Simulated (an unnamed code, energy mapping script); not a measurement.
# Spin model of TiI2 in the CdI2 structure from collinear orders

Aim: the exchange couplings of TiI2 in the CdI2 structure from the energies of a few collinear orders, and the ordering temperature that they give.

Main program and level: unnamed code; PBE with U on Ti d by linear response, ortho-atomic projectors; plane waves, U on orthogonalised atomic orbitals unless named otherwise, collinear spin, no spin–orbit coupling.

## Step 1: The structure

Symmetry: P-3m1, No. 164, trigonal system. The conventional cell has a = 4.215 Å, b = 4.215 Å, c = 6.684 Å, α = 90.00°, β = 90.00°, γ = 120.00°. Ti has 6 I at 2.94 Å nearest. Nearest to I lie 3 Ti at 2.94 Å. CdI2 prototype, lattice guessed from radii. Farther neighbours and most contacts between anions are not listed.

As a file:

```cif
data_structure
_symmetry_space_group_name_H-M 'P-3m1'
_symmetry_Int_Tables_number 164
_cell_length_a 4.2147
_cell_length_b 4.2147
_cell_length_c 6.6844
_cell_angle_alpha 90.000
_cell_angle_beta 90.000
_cell_angle_gamma 120.000
_cell_volume 102.83
loop_
_atom_site_label
_atom_site_type_symbol
_atom_site_symmetry_multiplicity
_atom_site_Wyckoff_symbol
_atom_site_fract_x
_atom_site_fract_y
_atom_site_fract_z
_atom_site_occupancy
Ti1 Ti 1 a 0.00000 0.00000 0.00000 1
I1 I 2 d 0.33333 0.66667 0.24793 1
```

This cell was built for the study (CdI2 prototype, lattice guessed from radii), not taken from an experiment; the compound need not form in this structure.

The cell was relaxed beforehand in the unnamed code under PBE with U = 3 eV on Ti d, ortho-atomic projectors, D3(BJ) dispersion, from parallel moments.

With a computed U no number in the result is fitted to experiment, though U carries the errors of its own one-shot run.

## Step 2: U by linear response

A small shift of the shell's potential moves charge, once with all else frozen (χ₀) and once with the crystal screening it (χ); U is the difference of their inverses, taken as matrices. The response is summed over a mesh of wavevectors, so that a shifted site feels less of its own images.

Contents of input.yaml:

```yaml
crystal:
  lattice:
    - [-4.214663936, 0.0, 0.0]
    - [0.0, 0.0, -6.684390875]
    - [0.0, -7.300012074, 0.0]
  atoms:
    - { symbol: Ti, position: [0.5, 0.0, 0.5], spin: 1.0 }
    - { symbol: Ti, position: [0.0, 0.0, 0.0], spin: -1.0 }
    - { symbol: I, position: [0.500000001, 0.752073381, 0.166666666] }
    - { symbol: I, position: [0.0, 0.752073381, 0.666666666] }
    - { symbol: I, position: [0.0, 0.247926619, 0.333333334] }
    - { symbol: I, position: [0.499999999, 0.247926619, 0.833333334] }
magnetization:
  spin_polarized: true
kpoints:
  mp_grid: { grid: [4, 4, 4] }
hamiltonian:
  xc: pbe
  hubbard:
    sites: [{ species: Ti, l: d, u_eff: linear-response }]
    projectors: ortho-atomic
    lr: { qmesh: [2, 1, 1], qmesh_shift: [0.5, 0.5, 0.5] }
scf:
  occupations: { method: fermi_dirac, width: 0.05 }
output:
  eigenvalues: true
```

Started as:

```
> dft run input.yaml --threads 4 --pin off --max-ram 8192MiB --backend cpu --events-out ev --progress --plain --runs-dir out
```

Numbers of over 12 decimals in the logs are rounded to 6 here.

The log of the run:

```text
Engine: dft, aarch64-unknown-linux-gnu
Pseudopotentials: kind: paw
Pseudopotential: Ti, paw, valence charge 12, recommended cutoff 420 eV (normal), Ti.paw
Pseudopotential: I, paw, valence charge 17, recommended cutoff 420 eV (normal), I.paw
Functional definition: PBE
  parameter kappa = 0.804
  parameter beta = 0.066725
  exchange = pbe_x(kappa = kappa, mu = beta*pi^2/3)
  correlation = pbe_c(beta = beta)
davidson cushion auto → off  (block headroom 11 ≥ Hubbard manifold empty extent 8; pin scf.eigensolver.cushion to override)
LR-U cycle 1: input U_eff = [0.000, 0.000] eV
Crystal: 6 atoms, lattice volume = 205.659 Å³
Basis set: ecut = 420 eV, 4009 PW (Γ)
Bands: 57, of which v1, the nominal top of the filled ones, is band 46 counted from 1 (45 counted from 0)
Symmetry: 4 space group operations
Space group: P2/m (ITA 10), of the structure as read, at distance tolerance 5.9e-5 Å
Magnetic group: BNS 10.49 (UNI 56), of the structure as read, at distance tolerance 5.9e-5 Å
k-points: 30 of 64
Non-local potential: Ti, projectors of the file, l = 0: 3, l = 1: 2, l = 2: 3, l = 3: 1
Non-local potential: I, projectors of the file, l = 0: 2, l = 1: 2, l = 2: 2, l = 3: 2
PAW form: soft (Blöchl's): semilocal exchange-correlation on the pseudo side does not see the compensation charge
PAW one-centre angular grid: Ti, 590 points (default); XC on 64 Gauss nodes
PAW one-centre angular grid: I, 590 points (default); XC on 64 Gauss nodes
Initial density: superposition of atomic densities (chi_scale 0.1, normalization cell, long waves kept (reshape's long-wave potential 0.06 eV rms))
Starting moments: Σ|m| = 2 μB on 2 of 6 sites
Starting magnetic order: antiferromagnet; a translation exchanges its spin sublattices: spin-degenerate at every k-point
Initial wavefunctions: pseudopotential atomic-orbital guess
Functional: x = pbe(κ = 0.804, μ = 0.219515), c = pbe(β = 0.066725)
iter 1 solved again at ethr=8.07e-2 eV; its pass at ethr=1.00e-1 eV (dr2=7.42e1 eV) is discarded
SCF iter   1: F=—  HF=-35061.085556 eV  |F-HF|=—  |Δ(HF+E_count)|=         —  Δρ=6.42e-2 (↑6.42e-2 ↓6.42e-2)  dr2=7.38e1  dr2_m=1.17e0  M=0.000 μB ∫|m|=4.198 μB  β_m=1.00  ethr=8.07e-2  ⟨swp⟩=2.0  Hψ=7714  notcnv=0
preconditioner: auto → Kerker (q_TF=auto, 2.386 Å⁻¹)  [metal: Δε(μ)=0.008 eV  Ē_g=6.181 eV  σ=0.050 eV  W_gap=0.04  n_scr=42 (ndim 8)  ℏωp=15.5 eV  f_vac=0.059  D(μ)=10.88/eV (n_scr^D=92)]
spin=Collinear: Kerker preconditioning applied to the charge; magnetization (m = ρ↑ − ρ↓) channel mixes plain (no charge-response kernel on spin).
iter 2 solved again at ethr=4.91e-3 eV; its pass at ethr=8.02e-2 eV (dr2=4.52e0 eV) is discarded
SCF iter   2: F=—  HF=-35055.400803 eV  |F-HF|=—  |Δ(HF+E_count)|=    5.68e0  Δρ=1.62e-2 (↑1.62e-2 ↓1.62e-2)  dr2=4.26e0  dr2_m=1.07e-1  M=0.000 μB ∫|m|=3.810 μB  β_m=0.30  ethr=4.91e-3  ⟨swp⟩=5.2  Hψ=7599  notcnv=0  defer=10
SCF iter   3: F=—  HF=-35055.103765 eV  |F-HF|=—  |Δ(HF+E_count)|=   2.97e-1  Δρ=1.17e-2 (↑1.17e-2 ↓1.17e-2)  dr2=2.52e0  dr2_m=6.16e-2  M=0.000 μB ∫|m|=3.834 μB  β_m=1.00  ethr=4.63e-3  ⟨swp⟩=2.4  Hψ=3434  notcnv=0  defer=7
SCF iter   4: F=—  HF=-35054.775919 eV  |F-HF|=—  |Δ(HF+E_count)|=   3.28e-1  Δρ=3.65e-3 (↑3.65e-3 ↓3.65e-3)  dr2=2.60e-1  dr2_m=2.67e-3  M=0.000 μB ∫|m|=3.879 μB  β_m=1.00  ethr=2.74e-3  ⟨swp⟩=4.4  Hψ=4339  notcnv=0  defer=6
SCF iter   5: F=—  HF=-35054.755837 eV  |F-HF|=—  |Δ(HF+E_count)|=   2.01e-2  Δρ=2.49e-3 (↑2.49e-3 ↓2.49e-3)  dr2=1.22e-1  dr2_m=2.77e-3  M=0.000 μB ∫|m|=3.898 μB  β_m=1.00  ethr=2.83e-4  ⟨swp⟩=5.2  Hψ=4003  notcnv=0  defer=21
SCF iter   6: F=—  HF=-35054.751467 eV  |F-HF|=—  |Δ(HF+E_count)|=   4.37e-3  Δρ=1.78e-3 (↑1.78e-3 ↓1.78e-3)  dr2=2.07e-2  dr2_m=8.52e-4  M=0.000 μB ∫|m|=3.899 μB  β_m=0.30  ethr=1.32e-4  ⟨swp⟩=5.0  Hψ=4326  notcnv=0  defer=18
Mixer restart at iter 6: flushing history
[...]
LR-U reference ψ shed before the perturbed-orbit SCFs — 0.20 GiB of wavefunction and exchange-operator storage released
NSCF: frozen V_eff on 30 k-points
NSCF: frozen V_eff on 80 k-points
DFPT response loops at q = (0.25, -0.5, -0.5) (fractional): preconditioner auto → Kerker (q_TF=auto, 2.386 Å⁻¹) (partly filled bands, converged f_vac=0.086); β = 1.00, the filter's whole step (`scf.mixing.beta` (0.30) is not read by the response loops under this deck's `scf.mixing.preconditioner`; to damp them name `kerker` or `kerker_dos`, under which they read `scf.mixing.beta`, and type it under 1.00, their step now; both keys bind the ground state too); Broyden in place of MSR1
LR-U cycle 1: largest |computed − input| of the U and V asked for = 4.2098 eV
LR-U result after 1 cycle(s), on the 2×1×1 q mesh at shift [0.5, 0.5, 0.5]:
  orbit [0]: n₀ = 2.8555, χ₀ = -1.8636 eV⁻¹, χ = -0.2107 eV⁻¹, U = 4.210 eV, projected Ū = 4.210 eV over the magnetic orbit of site 0 (written back: yes)
  orbit [1]: n₀ = 2.8555, χ₀ = -1.8636 eV⁻¹, χ = -0.2107 eV⁻¹, U = 4.210 eV, projected Ū = 4.210 eV over the magnetic orbit of site 0 (written back: yes)
  q = [0.2500, -0.5000, -0.5000], weight 1.0000: sites [0] shifted on 40 pairs of k-points with 57 bands, 9 passes, the loops' stops and last bands leave some 1.2e-4 eV⁻¹ in χ
[...]
spin=Collinear: Kerker preconditioning applied to the charge; magnetization (m = ρ↑ − ρ↓) channel mixes plain (no charge-response kernel on spin).
[...]
spin-set hold released at iteration 8 (site moments contracting): the magnetisation degrees of freedom join the quasi-Newton model from the next iteration; the mixer history was flushed
[...]
SCF 2 converged in 23 iterations: F = -35051.678719 eV  dr2 = 3.39e-9
Symmetry: 2 space group operations
k-points: 36 of 64
[...]
Starting moments: Σ|m| = 2 μB on 2 of 6 sites; this step starts from the density that it was given
[...]
the translation (0.5, 0, 0.5) carries every atom to within crystal.symmetry.tolerance of an atom of its element with the starting moment reversed, but both spin channels are solved: the run starts from a saved state that isn't shown to keep it, or this solve from the single point that its walk made first
[...]
spin=Collinear: Resta preconditioning applied to the charge; magnetization (m = ρ↑ − ρ↓) channel mixes plain (no charge-response kernel on spin).
[...]
SCF converged after 23 iterations
an eigenvalue changed by more than its tolerance at an iteration that met the thresholds in force, so the SCF went on 1 time: the last check found none over its tolerance
Magnetization: 0.0000 μB (46.0000 up, 46.0000 down)
Absolute magnetization: 4.1969 μB (∫|ρ↑−ρ↓|, with the PAW one-centre terms)
Spin contamination: 2.0076 ħ² per cell (⟨S²⟩ above its minimum at these occupations)
Per-site moments (μB) at R_I (Å): [(1.712672, 1.214430), (-1.712672, 1.214430), (0.00632809, 1.214430), (-0.00632809, 1.214430), (-0.00632809, 1.214430), (0.00632809, 1.214430)]
Free energy (F): -35051.678719 eV
Harris-Foulkes:  -35051.678719 eV  (|F-HF|=2.23e-9)
Internal energy: -35051.678719 eV  (E = F + TS)
E sigma→0 (E₀):  -35051.678719 eV
Fermi energy:    7.880740 eV
--- Per-component energies (eV) ---
  E_band       = -1936.901590
  E_kinetic    = 1297.489934
  E_local      = -10451.521001  (includes V_loc(G=0)·N_el)
  E_nonlocal   = -334.896523
  E_hartree    = 5165.085026
  E_xc         = -704.910290
  E_vxc        = -755.062700  (∫ρ·V_xc dr)
  E_hubbard    = 2.474399  (on-site DFT+U / exact-exchange correction)
  E_vhub       = -6.060177  (the Hubbard potential's part of the band-sum identity)
  E_paw        = -21366.723454  (= ΣΔE_a)
  E_vpaw       = -2017.023607  (= ΣTr[D̂ρ^β])
  E_aug_tail   = 0.000199  (compensation charges beyond the density's cutoff)
  E_ewald      = -8658.677008
  E_smearing   = -0.000000  (= −TS)
  E_closure    = 0.000000  (closes the sum)
  Σ components = -35051.678719   (vs F -35051.678719, Δ=0.00e0)
--- Band table (eV; the first three rows and the last of 60) ---
  k-point 0 ↑: bands = [... 42 lower, 5.7895, 5.7951, 5.8508, 6.0506, 9.5928, 10.1405, 10.1686, 10.2719, ... 7 higher]
  k-point 1 ↑: bands = [... 42 lower, 5.5479, 5.5692, 5.9660, 6.0243, 9.6725, 10.1557, 10.2795, 10.3146, ... 7 higher]
  k-point 2 ↑: bands = [... 42 lower, 5.4053, 5.6351, 5.7605, 6.0911, 9.7258, 10.2066, 10.2886, 10.3233, ... 7 higher]
  k-point 29 ↓: bands = [... 42 lower, 5.0155, 5.0199, 5.6102, 5.8977, 9.6864, 10.2885, 10.4021, 10.4918, ... 7 higher]
Occupation matrices written to <dir>
```

Elapsed: 3.1 min, on 4 threads of Arm Neoverse V1, shared host; peak memory 2.1 GiB.

Reading the cycles: dr2 is the Hartree energy of the density residual (eV), the measure of convergence; HF is the Harris–Foulkes estimate of the energy, which meets the free energy F at convergence.

Site by site:

```
site  electrons  χ₀ (1/eV)  χ (1/eV)  U (eV)
 Ti1      2.856     -1.864   -0.2107    4.21
 Ti2      2.856     -1.864   -0.2107    4.21
```

For Ti1 the on-site elements alone give 1/χ₀ − 1/χ = 4.21 eV, the inverses of the full matrices 4.21 eV, and the program reports 4.21 eV. The state, moments and gap printed next belong to the closing SCF at this U.

The mean over each element's sites is typed into the runs below, where the first set of runs used U = 3 eV on Ti d, ortho-atomic projectors.

## Step 3: A run to fix the orbital filling

A corrected shell can settle in several orbital fillings. One parallel run, with an occupation width a fifth wider than the orders use, therefore is to supply the occupation matrices. All orders start from them.

Contents of input.yaml:

```yaml
crystal:
  lattice:
    - [4.214663936, 0.0, 0.0]
    - [-2.107331968, 3.650006037, 0.0]
    - [0.0, 0.0, 6.684390875]
  atoms:
    - { symbol: Ti, position: [0.0, 0.0, 0.0], spin: 1.0 }
    - { symbol: I, position: [0.333333333, 0.666666667, 0.247926619] }
    - { symbol: I, position: [0.666666667, 0.333333333, 0.752073381] }
magnetization:
  spin_polarized: true
kpoints:
  mp_grid: { grid: [7, 7, 4] }
hamiltonian:
  xc: pbe
  hubbard:
    sites: [{ species: Ti, l: d, u_eff: 4.21 }]
    projectors: ortho-atomic
scf:
  occupations: { method: fermi_dirac, width: 0.06 }
output:
  eigenvalues: true
```

The log of the run:

```text
[...]
Crystal: 3 atoms, lattice volume = 102.830 Å³
Basis set: ecut = 420 eV, 2009 PW (Γ)
Bands: 29, of which v1, the nominal top of the filled ones, is band 23 counted from 1 (22 counted from 0)
Symmetry: 12 space group operations
[...]
k-points: 28 of 196
[...]
Starting moments: Σ|m| = 1 μB on 1 of 3 sites
[...]
SCF iter   1: F=—  HF=-17525.262351 eV  |F-HF|=—  |Δ(HF+E_count)|=         —  Δρ=6.28e-2 (↑6.28e-2 ↓1.71e-2)  dr2=1.37e1  dr2_m=8.33e-1  M=2.000 μB ∫|m|=2.574 μB  β_m=1.00  ethr=3.10e-3  ⟨swp⟩=6.6  Hψ=7888  notcnv=0
[...]
SCF iter  18: F=-17525.835570 eV  HF=-17525.835570 eV  |F-HF|=7.11e-9  |Δ(HF+E_count)|=   7.63e-8  Δρ=1.51e-6 (↑1.41e-6 ↓1.51e-6)  dr2=1.82e-8  dr2_m=9.20e-11  M=2.000 μB ∫|m|=2.123 μB  ethr=2.01e-10  ⟨swp⟩=1.4  Hψ=4871  notcnv=0
SCF 1 converged in 18 iterations: F = -17525.835570 eV  dr2 = 1.82e-8
[...]
Symmetry: 4 space group operations
k-points: 60 of 196
[...]
an SCF along what the orbitals of the run's state read of its open shells (or to have them read: on a GPU, or by another smearing), with 8 of the crystal's symmetry operations given up (60 k-points in place of 28), reached no lower state that the run goes on to. This is no proof of a minimum
SCF converged after 18 iterations
[...]
Magnetization: 2.0000 μB (24.0000 up, 22.0000 down)
Absolute magnetization: 2.1234 μB (∫|ρ↑−ρ↓|, with the PAW one-centre terms)
[...]
Per-site moments (μB) at R_I (Å): [(1.728568, 1.214430), (-0.019672, 1.214430), (-0.019672, 1.214430)]
Free energy (F): -17525.835570 eV
[...]
Internal energy: -17525.835570 eV  (E = F + TS)
E sigma→0 (E₀):  -17525.835570 eV
Fermi energy:    7.910553 eV
[...]
--- Band table (eV; the first three rows and the last of 56) ---
  k-point 0 ↑: bands = [... 19 lower, 5.2589, 5.2589, 5.7883, 5.7883, 6.0601, 9.5384, 10.2776, 10.2994, ... 2 higher]
  k-point 1 ↑: bands = [... 19 lower, 5.2680, 5.2680, 5.3518, 5.7193, 5.7193, 9.5261, 10.3809, 10.3809, ... 2 higher]
  k-point 2 ↑: bands = [... 19 lower, 4.6880, 5.2838, 5.2838, 5.6415, 5.6415, 9.5151, 10.4675, 10.4675, ... 2 higher]
  k-point 27 ↓: bands = [... 19 lower, 4.0478, 5.1390, 5.1734, 10.5812, 11.0437, 11.2449, 11.3913, 11.6882, ... 2 higher]
Occupation matrices written to <dir>
```

Run time: 24 s. Hardware: 4 threads; peak memory 1.1 GiB; 93 s of CPU time.

This step gave:

| Property | Result |
| --- | --- |
| final state | ferromagnetic |
| electrons in the corrected shells | 2.614 e |
| largest moment | 1.729 μB |

## Step 4: Order 1: parallel, cell A of 6 atoms

Each cell gets its own parallel run on the same mesh, so that most of the mesh error cancels in the differences.

Contents of input.yaml:

```yaml
crystal:
  lattice:
    - [-4.214663936, 0.0, 0.0]
    - [0.0, 0.0, -6.684390875]
    - [0.0, -7.300012074, 0.0]
  atoms:
    - { symbol: Ti, position: [0.5, 0.0, 0.5], spin: 1.0 }
    - { symbol: Ti, position: [0.0, 0.0, 0.0], spin: 1.0 }
    - { symbol: I, position: [0.500000001, 0.752073381, 0.166666666] }
    - { symbol: I, position: [0.0, 0.752073381, 0.666666666] }
    - { symbol: I, position: [0.0, 0.247926619, 0.333333334] }
    - { symbol: I, position: [0.499999999, 0.247926619, 0.833333334] }
magnetization:
  spin_polarized: true
kpoints:
  mp_grid: { grid: [6, 4, 4] }
hamiltonian:
  xc: pbe
  hubbard:
    sites:
      - { species: Ti, l: d, u_eff: 4.21 }
      - { site: 0, l: d, u_eff: 4.21, starting_ns: [{ spin: up, occupation_matrix: ti1_major }, { spin: down, occupation_matrix: ti1_minor }] }
      - { site: 1, l: d, u_eff: 4.21, starting_ns: [{ spin: up, occupation_matrix: ti1_major }, { spin: down, occupation_matrix: ti1_minor }] }
    projectors: ortho-atomic
    occupation_matrices:
      ti1_major:
        matrix:
          - [0.036, 0.0, 0.0, 0.0, 0.0]
          - [0.0, 0.568, 0.0, 0.0, -0.422]
          - [0.0, 0.0, 0.568, -0.422, 0.0]
          - [0.0, 0.0, -0.422, 0.566, 0.0]
          - [0.0, -0.422, 0.0, 0.0, 0.566]
      ti1_minor:
        matrix:
          - [0.027, 0.0, 0.0, 0.0, 0.0]
          - [0.0, 0.083, 0.0, 0.0, 0.045]
          - [0.0, 0.0, 0.083, 0.045, 0.0]
          - [0.0, 0.0, 0.045, 0.057, 0.0]
          - [0.0, 0.045, 0.0, 0.0, 0.057]
scf:
  occupations: { method: fermi_dirac, width: 0.05 }
output:
  eigenvalues: true
```

The log of the run:

```text
[...]
Crystal: 6 atoms, lattice volume = 205.659 Å³
Basis set: ecut = 420 eV, 4009 PW (Γ)
Bands: 57, of which v1, the nominal top of the filled ones, is band 46 counted from 1 (45 counted from 0)
Symmetry: 8 space group operations
[...]
k-points: 40 of 96
[...]
Starting moments: Σ|m| = 2 μB on 2 of 6 sites
[...]
SCF iter   1: F=—  HF=-35053.905094 eV  |F-HF|=—  |Δ(HF+E_count)|=         —  Δρ=5.97e-2 (↑5.97e-2 ↓1.71e-2)  dr2=2.10e1  dr2_m=1.57e0  M=4.000 μB ∫|m|=4.369 μB  β_m=1.00  ethr=3.10e-3  ⟨swp⟩=7.6  Hψ=19886  notcnv=0  defer=23
[...]
SCF iter  15: F=-35051.671062 eV  HF=-35051.671062 eV  |F-HF|=1.27e-9  |Δ(HF+E_count)|=   3.50e-8  Δρ=3.60e-7 (↑3.60e-7 ↓2.97e-7)  dr2=1.07e-9  dr2_m=4.06e-11  M=4.000 μB ∫|m|=4.245 μB  ethr=1.60e-11  ⟨swp⟩=1.2  Hψ=13150  notcnv=0
SCF 1 converged in 15 iterations: F = -35051.671062 eV  dr2 = 1.07e-9
[...]
SCF converged after 15 iterations
[...]
Magnetization: 4.0000 μB (48.0000 up, 44.0000 down)
Absolute magnetization: 4.2462 μB (∫|ρ↑−ρ↓|, with the PAW one-centre terms)
[...]
Per-site moments (μB) at R_I (Å): [(1.728566, 1.214430), (1.728566, 1.214430), (-0.019675, 1.214430), (-0.019675, 1.214430), (-0.019675, 1.214430), (-0.019675, 1.214430)]
Free energy (F): -35051.671062 eV
[...]
Internal energy: -35051.671062 eV  (E = F + TS)
E sigma→0 (E₀):  -35051.671062 eV
Fermi energy:    7.904964 eV
[...]
--- Specified on-site occupations, and those of the state reported ---
  electrons in the specified blocks: 5.2220 specified, 5.2287 found
  site 1 (l=d) ↓: largest change of an orbital's occupation 0.0005; electrons 0.3070 specified, 0.3084 found; spectral distance 0.0008
[...]
site 0 (l=d) ↑: largest change of an orbital's occupation 0.0005; electrons 2.3040 specified, 2.3059 found; spectral distance 0.0009
[...]
--- Band table (eV; the first three rows and the last of 80) ---
  k-point 0 ↑: bands = [... 42 lower, 5.2590, 5.4493, 5.7883, 5.7883, 6.0600, 6.2330, 9.5384, 9.7763, ... 7 higher]
  k-point 1 ↑: bands = [... 42 lower, 5.0685, 5.5386, 5.5414, 5.9129, 5.9783, 6.1896, 9.6563, 9.7967, ... 7 higher]
  k-point 2 ↑: bands = [... 42 lower, 5.2860, 5.2860, 5.7484, 5.7484, 6.0760, 6.0760, 9.7467, 9.7467, ... 7 higher]
  k-point 39 ↓: bands = [... 42 lower, 5.0361, 5.0361, 10.1042, 10.1042, 10.9366, 10.9366, 10.9967, 10.9967, ... 7 higher]
Occupation matrices written to <dir>
```

Elapsed: 30 s, on 4 threads; peak memory 1.2 GiB.

Spin moment in the sphere by atom:

```
atom  spin moment in the sphere (μB)
 Ti1                            1.73
 Ti2                            1.73
  I3                           -0.02
  I4                           -0.02
  I5                           -0.02
  I6                           -0.02
```

The run ends ferromagnetic.

(Part 1 of 3 ends here.)

[Logs and program files are shortened in this print: banners, set-up blocks, solver, clock and traceback lines can be left out without a mark of their own.]

[Logs are printed without paths, hosts, clocks, repeated set-up lines and the standing remarks that a program may print on its own settings, such as how far it seeks lower states.]

[Hosts, paths, dates, database ids (printed as entryN), source tags and the programs' standing remarks are cut or masked in the printed files.]

[Where a cell is said to come from a database of computed structures, the database is the Materials Project.]
